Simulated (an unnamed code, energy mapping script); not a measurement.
## CoO in the zinc-blende structure: energy mapping under PBE+U (3.5 eV)

How strongly do the moments of CoO in the zinc-blende structure couple under PBE+U (3.5 eV)? The plan is to run several orders and fit a Heisenberg model.

Calculated with the unnamed code; PBE with U = 3.5 eV on Co d, ortho-atomic projectors; plane waves, U on orthogonalised atomic orbitals unless named otherwise, collinear spin, no spin–orbit coupling.

This is a report of a sequence of runs, with most program output left out.

## (1) The starting structure

The structure is cubic, space group F-43m (No. 216). The conventional cell has a = 4.645 Å, b = 4.645 Å, c = 4.645 Å, α = 90.00°, β = 90.00°, γ = 90.00°. Nearest to Co lie 4 O at 2.01 Å. O has 4 Co at 2.01 Å nearest. zincblende prototype, lattice guessed from radii. Farther neighbours and most contacts between anions are not listed.

This cell was built for the study (zincblende prototype, lattice guessed from radii), not taken from an experiment; the compound need not form in this structure.

The cell was relaxed beforehand in the unnamed code under PBE with U = 3.5 eV on Co d, ortho-atomic projectors, from parallel moments.

The U corrects the self-interaction that lets semilocal functionals spread d and f electrons too far. Its value here is typed, not computed.

## (2) A first run with parallel moments

One run in the crystal's own cell, under PBE with U = 3.15 eV on Co d, ortho-atomic projectors, shows which elements keep a moment. Transition or f elements with 0.3 μB or more enter the spin model; moments induced on other atoms do not.

input.yaml

```yaml
crystal:
  lattice:
    - [0.0, 2.322280058, 2.322280058]
    - [2.322280058, 0.0, 2.322280058]
    - [2.322280058, 2.322280058, 0.0]
  atoms:
    - { symbol: Co, position: [0.0, 0.0, 0.0], spin: 3.0 }
    - { symbol: O, position: [0.25, 0.25, 0.25] }
magnetization:
  spin_polarized: true
kpoints:
  mp_grid: { grid: [10, 10, 10] }
hamiltonian:
  xc: pbe
  hubbard:
    sites: [{ species: Co, l: d, u_eff: 3.15 }]
    projectors: ortho-atomic
scf:
  occupations: { method: fermi_dirac, width: 0.05 }
output:
  eigenvalues: true
```

On the command line:

```
$ dft run input.yaml --threads 4 --pin off --max-ram 8192MiB --backend cpu --events-out ev --progress --plain --runs-dir out
```

It took 6.1 s on 4 threads of Arm Neoverse V2, shared host; peak memory 0.63 GiB; 23 s of CPU time.

Spin moment in the sphere by atom:

| atom | spin moment in the sphere (μB) |
| --- | --- |
| Co1 | 2.48 |
| O2 | 0.20 |

The run ends ferromagnetic; Co carries the moments.

## (3) Seed run in the crystal's own cell

A corrected shell can settle in several orbital fillings. One parallel run, with an occupation width a fifth wider than the orders use, therefore is to supply the occupation matrices. All orders start from them.

input.yaml, the sections that differ from step 2:

```yaml
hamiltonian:
  xc: pbe
  hubbard:
    sites: [{ species: Co, l: d, u_eff: 3.5 }]
    projectors: ortho-atomic
scf:
  occupations: { method: fermi_dirac, width: 0.06 }
# crystal, magnetization, kpoints, output: as in step 2
```

It took 6.8 s on 4 threads; peak memory 0.63 GiB.

Numbers from this step:

- final state: ferromagnetic
- electrons in the corrected shells: 7.307 e
- largest moment: 2.491 μB

## (4) Parallel start in cell A (4 atoms)

Each cell gets its own parallel run on the same mesh, so that most of the mesh error cancels in the differences.

input.yaml

```yaml
crystal:
  lattice:
    - [0.0, -2.322280058, -2.322280058]
    - [-2.322280058, 0.0, -2.322280058]
    - [2.322280058, 2.322280058, -4.644560116]
  atoms:
    - { symbol: Co, position: [0.5, 0.5, 0.5], spin: 3.0 }
    - { symbol: Co, position: [0.0, 0.0, 0.0], spin: 3.0 }
    - { symbol: O, position: [0.125, 0.125, 0.625] }
    - { symbol: O, position: [0.625, 0.625, 0.125] }
magnetization:
  spin_polarized: true
kpoints:
  mp_grid: { grid: [9, 9, 9] }
hamiltonian:
  xc: pbe
  hubbard:
    sites:
      - { species: Co, l: d, u_eff: 3.5 }
      - { site: 0, l: d, u_eff: 3.5, starting_ns: [{ spin: up, occupation_matrix: co1_major }, { spin: down, occupation_matrix: co1_minor }] }
      - { site: 1, l: d, u_eff: 3.5, starting_ns: [{ spin: up, occupation_matrix: co1_major }, { spin: down, occupation_matrix: co1_minor }] }
    projectors: ortho-atomic
    occupation_matrices:
      co1_major:
        matrix:
          - [0.999, 0.0, 0.0, 0.0, 0.0]
          - [0.0, 0.994, 0.0, 0.0, 0.0]
          - [0.0, 0.0, 0.994, 0.0, 0.0]
          - [0.0, 0.0, 0.0, 0.999, 0.0]
          - [0.0, 0.0, 0.0, 0.0, 0.994]
      co1_minor:
        matrix:
          - [0.989, 0.0, 0.0, 0.0, 0.0]
          - [0.0, 0.116, 0.0, 0.0, 0.0]
          - [0.0, 0.0, 0.116, 0.0, 0.0]
          - [0.0, 0.0, 0.0, 0.989, 0.0]
          - [0.0, 0.0, 0.0, 0.0, 0.116]
scf:
  occupations: { method: fermi_dirac, width: 0.05 }
output:
  eigenvalues: true
  write_density: true
  write_potential: true
  elf: true
  volumetric_format: npy
```

Elapsed: 9.4 s, on 4 threads; peak memory 0.49 GiB.

Spin moment in the sphere by atom:

| atom | spin moment in the sphere (μB) |
| --- | --- |
| Co1 | 2.49 |
| Co2 | 2.49 |
| O3 | 0.19 |
| O4 | 0.19 |

The run ends ferromagnetic.

Spin density in the ac plane at fractional y = 0.000, with atoms of Co within 0.2 Å of it.

Ten even steps from '_' (0 e/Å³) to '@' (11 e/Å³):
```
**++::__________________________--
::::______________________________
__..______________________________
__________________________________
__________________________________
__________________________________
__________________________________
__________________________________
__________________________________
__________________________________
__________________________________
__________________________________
__________________________________
__________________________________
__________________________________
__________________________________
__________________________________
__________________________________
__________________________________
__________________________________
__________________________________
__________________________________
__________________________________
__________________________________
__________________________________
________________________________..
::______________________________::
**--..________________________::++
@@**::________________________::**
```
Columns run along a (3.3 Å), rows up along c (5.7 Å). Atoms in or near the plane, at fractional coordinates: Co at (0.00, 0.00).

ELF in the ac plane at fractional y = 0.000, with atoms of Co within 0.2 Å of it. It is the smooth field of the valence electrons, not physical close to the nuclei.

Ten even steps from '0' (0.02) to '9' (0.98):
```
99852101121101369
88753100111001246
44332110000001223
11111110000000111
00000100000000010
33333210000000112
67776532000000135
78888763100000246
78778875310000246
77767876410000246
78777887520000136
78877887521000125
67888887521000013
45777776421000012
23455554321000001
11223322110000000
00011111000000000
00000000000000000
00000000000000000
00000000000000000
00000000000000000
00000000000000000
00001111110000000
01001123221111000
12111233321111111
43211134432112344
86421123432112478
99631013332002589
99841002332001489
```
Columns run along a (3.3 Å), rows up along c (5.7 Å). Atoms in or near the plane, at fractional coordinates: Co at (0.00, 0.00).

## (5) Order 2: compensated +−, cell A of 4 atoms

This order reverses 6 of the 12 neighbours at 3.28 Å, 6 of the 6 neighbours at 4.64 Å and 12 of the 24 neighbours at 5.69 Å, counted for an average magnetic atom.

input.yaml: that of step 4 with these lines changed.

```diff
@@ -7,3 +7,3 @@
     - { symbol: Co, position: [0.5, 0.5, 0.5], spin: 3.0 }
-    - { symbol: Co, position: [0.0, 0.0, 0.0], spin: 3.0 }
+    - { symbol: Co, position: [0.0, 0.0, 0.0], spin: -3.0 }
     - { symbol: O, position: [0.125, 0.125, 0.625] }
@@ -20,3 +20,3 @@
       - { site: 0, l: d, u_eff: 3.5, starting_ns: [{ spin: up, occupation_matrix: co1_major }, { spin: down, occupation_matrix: co1_minor }] }
-      - { site: 1, l: d, u_eff: 3.5, starting_ns: [{ spin: up, occupation_matrix: co1_major }, { spin: down, occupation_matrix: co1_minor }] }
+      - { site: 1, l: d, u_eff: 3.5, starting_ns: [{ spin: up, occupation_matrix: co1_minor }, { spin: down, occupation_matrix: co1_major }] }
     projectors: ortho-atomic
```

The job ended after 5.3 s (4 threads; peak memory 0.46 GiB).

Spin moment in the sphere by atom:

| atom | spin moment in the sphere (μB) |
| --- | --- |
| Co1 | 2.44 |
| Co2 | -2.44 |
| O3 | 0.09 |
| O4 | -0.09 |

The run ends antiferromagnetic, 72.86 meV a magnetic atom below the parallel order of its cell.

Spin density in the ac plane at fractional y = 0.000, with atoms of Co within 0.2 Å of it.

Ten even steps from '_' (-11 e/Å³) to '@' (0 e/Å³):
```
--==##@@@@@@@@@@@@@@@@@@@@@@@@%%**
####%%@@@@@@@@@@@@@@@@@@@@@@@@@@@@
@@%%@@@@@@@@@@@@@@@@@@@@@@@@@@@@@@
@@@@@@@@@@@@@@@@@@@@@@@@@@@@@@@@@@
@@@@@@@@@@@@@@@@@@@@@@@@@@@@@@@@@@
@@@@@@@@@@@@@@@@@@@@@@@@@@@@@@@@@@
@@@@@@@@@@@@@@@@@@@@@@@@@@@@@@@@@@
@@@@@@@@@@@@@@@@@@@@@@@@@@@@@@@@@@
@@@@@@@@@@@@@@@@@@@@@@@@@@@@@@@@@@
@@@@@@@@@@@@@@@@@@@@@@@@@@@@@@@@@@
@@@@@@@@@@@@@@@@@@@@@@@@@@@@@@@@@@
@@@@@@@@@@@@@@@@@@@@@@@@@@@@@@@@@@
@@@@@@@@@@@@@@@@@@@@@@@@@@@@@@@@@@
@@@@@@@@@@@@@@@@@@@@@@@@@@@@@@@@@@
@@@@@@@@@@@@@@@@@@@@@@@@@@@@@@@@@@
@@@@@@@@@@@@@@@@@@@@@@@@@@@@@@@@@@
@@@@@@@@@@@@@@@@@@@@@@@@@@@@@@@@@@
@@@@@@@@@@@@@@@@@@@@@@@@@@@@@@@@@@
@@@@@@@@@@@@@@@@@@@@@@@@@@@@@@@@@@
@@@@@@@@@@@@@@@@@@@@@@@@@@@@@@@@@@
@@@@@@@@@@@@@@@@@@@@@@@@@@@@@@@@@@
@@@@@@@@@@@@@@@@@@@@@@@@@@@@@@@@@@
@@@@@@@@@@@@@@@@@@@@@@@@@@@@@@@@@@
@@@@@@@@@@@@@@@@@@@@@@@@@@@@@@@@@@
@@@@@@@@@@@@@@@@@@@@@@@@@@@@@@@@@@
@@@@@@@@@@@@@@@@@@@@@@@@@@@@@@@@%%
##@@@@@@@@@@@@@@@@@@@@@@@@@@@@%%##
--**%%@@@@@@@@@@@@@@@@@@@@@@@@##==
__--##@@@@@@@@@@@@@@@@@@@@@@@@##--
```
Columns run along a (3.3 Å), rows up along c (5.7 Å). Atoms in or near the plane, at fractional coordinates: Co at (0.00, 0.00).

ELF in the ac plane at fractional y = 0.000, with atoms of Co within 0.2 Å of it. It is the smooth field of the valence electrons, not physical close to the nuclei.

Ten even steps from '_' (0.02) to '@' (0.98):
```
@@@@%%++::..__....::....__..--**@@
%%%%##==::..____......____..::==**
====----::....____________....::--
..............______________......
__________..__________________..__
----------::..______________....::
**######**++--::____________..--++
##%%%%%%%%##**--..__________::==**
##%%####%%%%##++--..________::==**
######**##%%##**==..________::==**
##%%######%%%%##++::________..--**
##%%%%####%%%%##++::..______..::++
**##%%%%%%%%%%##++::..________..--
==++##########**==::..________..::
::--==++++++++==--....__________..
....::::----::::....______________
______..........__________________
__________________________________
__________________________________
__________________________________
__________________________________
__________________________________
________............______________
__..____....::::::::........______
..::......::------::..............
==--::......--====--::....::--====
%%**==::....::--==--::....::==##%%
@@@@**--..__..------::____::++%%@@
@@@@%%==..____::::::::____..==%%@@
```
Columns run along a (3.3 Å), rows up along c (5.7 Å). Atoms in or near the plane, at fractional coordinates: Co at (0.00, 0.00).

## (6) Run 3 (parallel; cell B, 4 atoms)

A new cell needs its own zero of energy.

This run holds the same structure in another cell (c 5.688 → 4.645 Å, α 73.2 → 90.0°, β 73.2 → 90.0°, γ 60.0 → 90.0°).

input.yaml

```yaml
crystal:
  lattice:
    - [0.0, -2.322280058, -2.322280058]
    - [0.0, 2.322280058, -2.322280058]
    - [4.644560116, 0.0, 0.0]
  atoms:
    - { symbol: Co, position: [0.5, 0.5, 0.5], spin: 3.0 }
    - { symbol: Co, position: [0.0, 0.0, 0.0], spin: 3.0 }
    - { symbol: O, position: [0.0, 0.5, 0.75] }
    - { symbol: O, position: [0.5, 0.0, 0.25] }
magnetization:
  spin_polarized: true
kpoints:
  mp_grid: { grid: [8, 8, 6] }
hamiltonian:
  xc: pbe
  hubbard:
    sites:
      - { species: Co, l: d, u_eff: 3.5 }
      - { site: 0, l: d, u_eff: 3.5, starting_ns: [{ spin: up, occupation_matrix: co1_major }, { spin: down, occupation_matrix: co1_minor }] }
      - { site: 1, l: d, u_eff: 3.5, starting_ns: [{ spin: up, occupation_matrix: co1_major }, { spin: down, occupation_matrix: co1_minor }] }
    projectors: ortho-atomic
    occupation_matrices:
      co1_major:
        matrix:
          - [0.999, 0.0, 0.0, 0.0, 0.0]
          - [0.0, 0.994, 0.0, 0.0, 0.0]
          - [0.0, 0.0, 0.994, 0.0, 0.0]
          - [0.0, 0.0, 0.0, 0.999, 0.0]
          - [0.0, 0.0, 0.0, 0.0, 0.994]
      co1_minor:
        matrix:
          - [0.989, 0.0, 0.0, 0.0, 0.0]
          - [0.0, 0.116, 0.0, 0.0, 0.0]
          - [0.0, 0.0, 0.116, 0.0, 0.0]
          - [0.0, 0.0, 0.0, 0.989, 0.0]
          - [0.0, 0.0, 0.0, 0.0, 0.116]
scf:
  occupations: { method: fermi_dirac, width: 0.05 }
output:
  eigenvalues: true
```

It took 7 s on 4 threads; peak memory 0.48 GiB; 26 s of CPU time.

The run ends ferromagnetic. For each magnetic atom its energy differs from the parallel run of the first cell by 0.20 meV, an error that one common reference would have brought in.

## (7) Order 4: compensated +−, cell B of 4 atoms

This order reverses 8 of the 12 neighbours at 3.28 Å, 0 of the 6 neighbours at 4.64 Å and 16 of the 24 neighbours at 5.69 Å, counted for an average magnetic atom.

input.yaml: that of step 6 with these lines changed.

```diff
@@ -7,3 +7,3 @@
     - { symbol: Co, position: [0.5, 0.5, 0.5], spin: 3.0 }
-    - { symbol: Co, position: [0.0, 0.0, 0.0], spin: 3.0 }
+    - { symbol: Co, position: [0.0, 0.0, 0.0], spin: -3.0 }
     - { symbol: O, position: [0.0, 0.5, 0.75] }
@@ -20,3 +20,3 @@
       - { site: 0, l: d, u_eff: 3.5, starting_ns: [{ spin: up, occupation_matrix: co1_major }, { spin: down, occupation_matrix: co1_minor }] }
-      - { site: 1, l: d, u_eff: 3.5, starting_ns: [{ spin: up, occupation_matrix: co1_major }, { spin: down, occupation_matrix: co1_minor }] }
+      - { site: 1, l: d, u_eff: 3.5, starting_ns: [{ spin: up, occupation_matrix: co1_minor }, { spin: down, occupation_matrix: co1_major }] }
     projectors: ortho-atomic
```

Run time: 3.3 s. Hardware: 4 threads; peak memory 0.47 GiB.

The run ends antiferromagnetic, 88.76 meV a magnetic atom below the parallel order of its cell.

## (8) Order 5: parallel, cell C of 6 atoms

The parallel order again, as the reference for this cell.

input.yaml

```yaml
crystal:
  lattice:
    - [0.0, -2.322280058, -2.322280058]
    - [-4.644560116, 0.0, 0.0]
    - [2.322280058, 4.644560116, -2.322280058]
  atoms:
    - { symbol: Co, position: [0.666666667, 0.666666667, 0.333333333], spin: 3.0 }
    - { symbol: Co, position: [0.333333333, 0.333333333, 0.666666667], spin: 3.0 }
    - { symbol: Co, position: [0.0, 0.0, 0.0], spin: 3.0 }
    - { symbol: O, position: [0.166666667, 0.416666667, 0.333333333] }
    - { symbol: O, position: [0.833333333, 0.083333333, 0.666666667] }
    - { symbol: O, position: [0.5, 0.75, 0.0] }
magnetization:
  spin_polarized: true
kpoints:
  mp_grid: { grid: [8, 8, 8] }
hamiltonian:
  xc: pbe
  hubbard:
    sites:
      - { species: Co, l: d, u_eff: 3.5 }
      - { site: 0, l: d, u_eff: 3.5, starting_ns: [{ spin: up, occupation_matrix: co1_major }, { spin: down, occupation_matrix: co1_minor }] }
      - { site: 1, l: d, u_eff: 3.5, starting_ns: [{ spin: up, occupation_matrix: co1_major }, { spin: down, occupation_matrix: co1_minor }] }
      - { site: 2, l: d, u_eff: 3.5, starting_ns: [{ spin: up, occupation_matrix: co1_major }, { spin: down, occupation_matrix: co1_minor }] }
    projectors: ortho-atomic
    occupation_matrices:
      co1_major:
        matrix:
          - [0.999, 0.0, 0.0, 0.0, 0.0]
          - [0.0, 0.994, 0.0, 0.0, 0.0]
          - [0.0, 0.0, 0.994, 0.0, 0.0]
          - [0.0, 0.0, 0.0, 0.999, 0.0]
          - [0.0, 0.0, 0.0, 0.0, 0.994]
      co1_minor:
        matrix:
          - [0.989, 0.0, 0.0, 0.0, 0.0]
          - [0.0, 0.116, 0.0, 0.0, 0.0]
          - [0.0, 0.0, 0.116, 0.0, 0.0]
          - [0.0, 0.0, 0.0, 0.989, 0.0]
          - [0.0, 0.0, 0.0, 0.0, 0.116]
scf:
  occupations: { method: fermi_dirac, width: 0.05 }
output:
  eigenvalues: true
```

It took 19 s on 4 threads; peak memory 0.76 GiB; 74 s of CPU time.

The run ends ferromagnetic. For each magnetic atom its energy differs from the parallel run of the first cell by 0.07 meV, an error that one common reference would have brought in.

## (9) Run 6 (uncompensated ++−; cell C, 6 atoms)

This order reverses 6.67 of the 12 neighbours at 3.28 Å, 2.67 of the 6 neighbours at 4.64 Å and 8 of the 24 neighbours at 5.69 Å, counted for an average magnetic atom.

input.yaml: that of step 8 with these lines changed.

```diff
@@ -8,3 +8,3 @@
     - { symbol: Co, position: [0.333333333, 0.333333333, 0.666666667], spin: 3.0 }
-    - { symbol: Co, position: [0.0, 0.0, 0.0], spin: 3.0 }
+    - { symbol: Co, position: [0.0, 0.0, 0.0], spin: -3.0 }
     - { symbol: O, position: [0.166666667, 0.416666667, 0.333333333] }
@@ -23,3 +23,3 @@
       - { site: 1, l: d, u_eff: 3.5, starting_ns: [{ spin: up, occupation_matrix: co1_major }, { spin: down, occupation_matrix: co1_minor }] }
-      - { site: 2, l: d, u_eff: 3.5, starting_ns: [{ spin: up, occupation_matrix: co1_major }, { spin: down, occupation_matrix: co1_minor }] }
+      - { site: 2, l: d, u_eff: 3.5, starting_ns: [{ spin: up, occupation_matrix: co1_minor }, { spin: down, occupation_matrix: co1_major }] }
     projectors: ortho-atomic
```

Elapsed: 31 s, on 4 threads; peak memory 0.78 GiB.

The run ends ferrimagnetic, 80.19 meV a magnetic atom below the parallel order of its cell.

(Continued in part 2 of 2.)

[Logs and program files are shortened in this print: banners, set-up blocks, solver, clock and traceback lines can be left out without a mark of their own.]

[Logs are printed without paths, hosts, clocks, repeated set-up lines and the standing remarks that a program may print on its own settings, such as how far it seeks lower states.]

[Hosts, paths, dates, database ids (printed as entryN), source tags and the programs' standing remarks are cut or masked in the printed files.]

[Where a cell is said to come from a database of computed structures, the database is the Materials Project.]
